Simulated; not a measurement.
# Simulated STM of 1T-SbTeI, 3 layers, AA, part 4 of 4

Aim: Tersoff-Hamann images and vacuum spectra of 1T-SbTeI, 3 layers, AA.

Plane-wave DFT, LDA, built-in PAW (the session's first sound run).

So far, corrugation at -2 V, setpoint from 3.5 Å (Å): step 3 (band densities for the images, LDA) 0.499; step 4 (another functional: hamiltonian.xc = "pbe") 0.512.

## 7. The same run with other settings

Level of this step: plane-wave DFT, LDA, built-in PAW; Tersoff-Hamann images.

Another changed input: it repeats the earlier run that gave the images with scf.mixing.preconditioner to ldos, scf.mixing.algorithm to msr1 and scf.mixing.beta to 0.7; its output block differs too.

Contents of input.yaml:

```yaml
crystal:
  lattice:
    - [4.2038843835, 0.0, 0.0]
    - [-2.1019421918, 3.6406706707, 0.0]
    - [0.0, 0.0, 33.9498600555]
  atoms:
    - { symbol: I, position: [0.6666666667, 0.3333333333, 0.2503692206] }
    - { symbol: Sb, position: [0.0, 0.0, 0.3092682165] }
    - { symbol: Te, position: [0.3333333333, 0.6666666667, 0.3586460889] }
    - { symbol: I, position: [0.6666666667, 0.3333333333, 0.4455932119] }
    - { symbol: Sb, position: [0.0, 0.0, 0.5051411595] }
    - { symbol: Te, position: [0.3333333333, 0.6666666667, 0.5543814605] }
    - { symbol: I, position: [0.6666666667, 0.3333333333, 0.6412958593] }
    - { symbol: Sb, position: [0.0, 0.0, 0.7007223162] }
    - { symbol: Te, position: [0.3333333333, 0.6666666667, 0.7496307794] }
kpoints:
  mp_grid: { grid: [18, 18, 1] }
hamiltonian:
  xc: lda
scf:
  occupations: { method: fermi_dirac, width: 0.05 }
  convergence: { dr2_threshold: 1.0e-09 }
  n_extra_bands: 16
  mixing: { preconditioner: ldos, algorithm: msr1, beta: 0.7 }
efield:
  axis: 3
  dipole_correction: true
  ramp_position: 0.97
  ramp_width: 0.06
output:
  band_densities: [{ e_range: [-2.0, 0] }, { e_range: [0, 2.0] }]
  write_potential: true
  write_density: true
  volumetric_format: npy
```

On the command line:

```bash
$ dft run input.yaml --threads 4 --pin off --max-ram 12288MiB --backend cpu --events-out ev --progress --plain --runs-dir out
```

Numbers of over 12 decimals in the logs are rounded to 6 here.

Log:

```text
[...]
Crystal: 9 atoms, lattice volume = 519.601 Å³
Basis set: ecut = 420 eV, 9983 PW (Γ)
Bands: 88, of which v1, the nominal top of the filled ones, is band 72 counted from 1 (71 counted from 0)
Symmetry: 6 space group operations
[...]
k-points: 37 of 324 (time reversal used)
[...]
SCF iter   1: F=—  HF=-61558.462844 eV  |F-HF|=—  |Δ(HF+E_count)|=         —  Δρ=4.05e-3  dr2=1.18e-1  ethr=1.77e-3  p=0.114 e·Å  D=3.97e-2 V/Å  ΔV_dip=-1.35 eV  dr2_dipole=2.16e-2  V_vac-E_F(+/−)=4.10/5.45 eV  ⟨swp⟩=11.0  Hψ=16028  notcnv=0  defer=81
[...]
SCF iter  14: F=-61558.432846 eV  HF=-61558.432846 eV  |F-HF|=6.69e-10  |Δ(HF+E_count)|=  4.51e-10  Δρ=1.36e-7  dr2=8.05e-10  ethr=1.00e-12  p=0.103 e·Å  D=3.58e-2 V/Å  ΔV_dip=-1.22 eV  dr2_dipole=5.57e-11  V_vac-E_F(+/−)=4.15/5.37 eV  ⟨swp⟩=12.5  Hψ=13555  notcnv=0
SCF 1 converged in 14 iterations: F = -61558.432846 eV  dr2 = 8.05e-10
[...]
SCF converged after 14 iterations
Free energy (F): -61558.432846 eV
[...]
Internal energy: -61558.432441 eV  (E = F + TS)
E sigma→0 (E₀):  -61558.432644 eV
Entropy (-TS):   -0.000404 eV (-0.045 meV/atom)
Fermi energy:    3.005527 eV
Dipole field:    D = 0.035817 V/Å  (p = 0.102848 e·Å, saw-weighted, corrected)
Work function:   Φ+ = 4.1499 eV   Φ− = 5.3658 eV
[...]
--- Band table (eV; the first three rows and the last of 37) ---
  k-point 0: bands = [... 68 lower, 1.8407, 1.8407, 1.9451, 2.5162, 3.2129, 3.6216, 3.6387, 3.6387, ... 12 higher]
  k-point 1: bands = [... 68 lower, 1.6976, 1.8556, 2.1689, 2.6580, 3.2294, 3.6230, 3.6940, 3.8059, ... 12 higher]
  k-point 2: bands = [... 68 lower, 1.8432, 1.8669, 2.2858, 2.7081, 3.3612, 3.7742, 3.8418, 3.9994, ... 12 higher]
  k-point 36: bands = [... 68 lower, 1.1186, 1.2820, 1.4877, 2.1312, 4.0046, 4.6040, 4.8052, 4.9677, ... 12 higher]
--- Band densities, each state counted as filled ---
  window                                       electrons  max residual (eV)  cut levels
  e_range: [-2, 0]                             10.179012             2.1e-6           0
  e_range: [0, 2]                              11.160494             4.6e-4           0
```

Run time: 94 s. Hardware: 4 threads of Arm Neoverse V2, shared host; peak memory 2.3 GiB; 6.2 min of CPU time.

This step gave:

* energy at zero smearing: -61558.4326 eV
* dipole along the normal: 0.1028 e·Å
* decay constant at -2 V: 1.270 Å⁻¹
* decay constant at +2 V: 1.025 Å⁻¹
* step between the vacuum levels: -1.216 eV

Tip height over the top atom over a1 and a2. Constant current at the density 3.799e-05 e/Å^3, sample bias -2 V.

Ten even steps from '_' (3.23 Å) to '@' (3.73 Å), each cell a mean:
```
______..::----==++++******########******++++==--::::..______
__....::--====++****##################**++++==--::::..______
..::::--==++****####%%%%%%%%%%%%%%####****++==--::::....____
::----==++**####%%%%%%@@@@@@@@%%%%%%##****++==--::::........
--====++**####%%%%@@@@@@@@@@@@@@%%%%##****++==--::::......::
====++**##%%%%@@@@@@@@@@@@@@@@@@%%%%##**++====--::::::::::--
==++**####%%@@@@@@@@@@@@@@@@@@%%%%####**++==----::::::::--==
++**####%%%%@@@@@@@@@@@@@@@@@@%%####**++====--::::::::----==
++**##%%%%@@@@@@@@@@@@@@@@@@%%%%##**++++==--::::::::::--==++
****##%%%%@@@@@@@@@@@@@@%%%%####**++++==--::::::::::----==++
**####%%%%%%@@@@@@@@%%%%%%####**++++==--::::::::::::--====++
****####%%%%%%%%%%%%%%####****++====--::::......::::--====++
******################****++++==----::::........::::--====++
++********************++++====--::::............::::--====++
++++++++++++++++++++======----::::..............::::----====
====================------::::::................::::------==
--------------------::::::::::::............::::::::::::----
::::::::::::::::::::::::::::::::::::::::::::::::::::::::::::
................::::::::::::--------------::::::::::::......
________........::::--------============------::::::......__
__________....::::----======++++++++++======----::::....____
________....::----====++++++********++++++====--::::..______
```
Columns: a1 from 0 to 0.967; rows upwards: a2 from 0 to 0.967.

Tip height over the top atom over a1 and a2. Constant current at the density 3.801e-04 e/Å^3, sample bias +2 V.

Ten even steps from '_' (3.37 Å) to '@' (3.63 Å), each cell a mean:
```
..::::::----====++++++****************++++++====----::::::..
::::::----==++++******##############****++++====----::::::::
::----====++****######%%%%%%%%%%######****++====----::::::::
----==++++**####%%%%%%%%@@@@%%%%%%####****++====----::::::::
--==++++**####%%%%@@@@@@@@@@@@%%%%%%##****++==----::::::::--
====++**####%%%%@@@@@@@@@@@@@@%%%%####**++====----::::::----
==++**####%%%%@@@@@@@@@@@@@@@@%%%%##****++==----::::::::--==
++++**##%%%%@@@@@@@@@@@@@@@@%%%%####**++==----::::::::----==
++**####%%%%@@@@@@@@@@@@@@%%%%##****++==----::::::::::----==
++**####%%%%@@@@@@@@@@@@%%%%##****++==--::::......::::--====
++**####%%%%%%@@@@%%%%%%####**++++==--::::..........::--====
++****####%%%%%%%%%%####****++==----::....______....::--====
++****##############****++++==--::::..__________....::--====
++++****************++++====--::....____________....::----==
==++++++++**++++++++====--::::....______________....::----==
======++++++++======----::::....______________....::::----==
--============------::::::......____________......::::::----
----------------::::::::::......................::::::::::--
::::::::::::::::::::::::::::::::::::::::::::::::::::::::::::
::::::::::::::::::::----------------------------::::::::::::
::..::::::::::--------====================--------::::::::::
....::::::::----======++++++++++++++++++======------::::::..
```
Columns: a1 from 0 to 0.967; rows upwards: a2 from 0 to 0.967.

| quantity | this run | earlier run | difference |
| --- | --- | --- | --- |
| dipole along the normal (e·Å) | 0.1028 | 0.1028 | 1.8e-5 |
| decay constant at -2 V (Å⁻¹) | 1.270 | 1.270 | 4.2e-8 |
| corrugation at -2 V, setpoint from 3.5 Å (Å) | 0.4986 | 0.4986 | -2.7e-7 |
| decay constant at +2 V (Å⁻¹) | 1.025 | 1.025 | -2.1e-6 |
| corrugation at +2 V, setpoint from 3.5 Å (Å) | 0.2613 | 0.2613 | -2.1e-6 |

Nothing in the table moves by 0.01 in its unit (for the dipole 0.5 % and 5e-5 e·Å). The run took 14 SCF cycles against 15.

## 8. Outcome

```yaml
filled_states_sample_bias_minus_0p8_v_setpoint_the_mean_density_at_3p5_a: corrugation 0.24 Å, highest over Te
filled_states_sample_bias_minus_2_v_setpoint_the_mean_density_at_3p5_a: corrugation 0.50 Å, highest over Te
filled_states_sample_bias_minus_3_v_setpoint_the_mean_density_at_3p5_a: corrugation 0.45 Å, highest over Te
empty_states_sample_bias_plus_0p8_v_setpoint_the_mean_density_at_3p5_a: corrugation 0.21 Å, highest over Te
empty_states_sample_bias_plus_2_v_setpoint_the_mean_density_at_3p5_a: corrugation 0.26 Å, highest over Te
empty_states_sample_bias_plus_3_v_setpoint_the_mean_density_at_3p5_a: corrugation 0.27 Å, highest over Te
```

The bright spots lie over Te in the filled states and over Te in the empty states, with corrugations from 0.21 to 0.50 Å. Between 3 and 5 Å the density falls as exp(−2κz) with κ from 0.99 to 1.33 Å⁻¹, so the current drops by a factor of 7.2 to 14 per ångström. Biases count from the Fermi level of the run, which lies in the gap, so windows that don't reach a band edge give no image. The Tersoff-Hamann model takes an s-wave tip and leaves out forces between tip and sample. Spin-orbit coupling is left out, which matters for the bands of elements this heavy.

[Logs are printed without paths, hosts, clocks, repeated set-up lines and the standing remarks that a program may print on its own settings, such as how far it seeks lower states.]

[Hosts, paths, dates, database ids (printed as entryN), source tags and the programs' standing remarks are cut or masked in the printed files.]
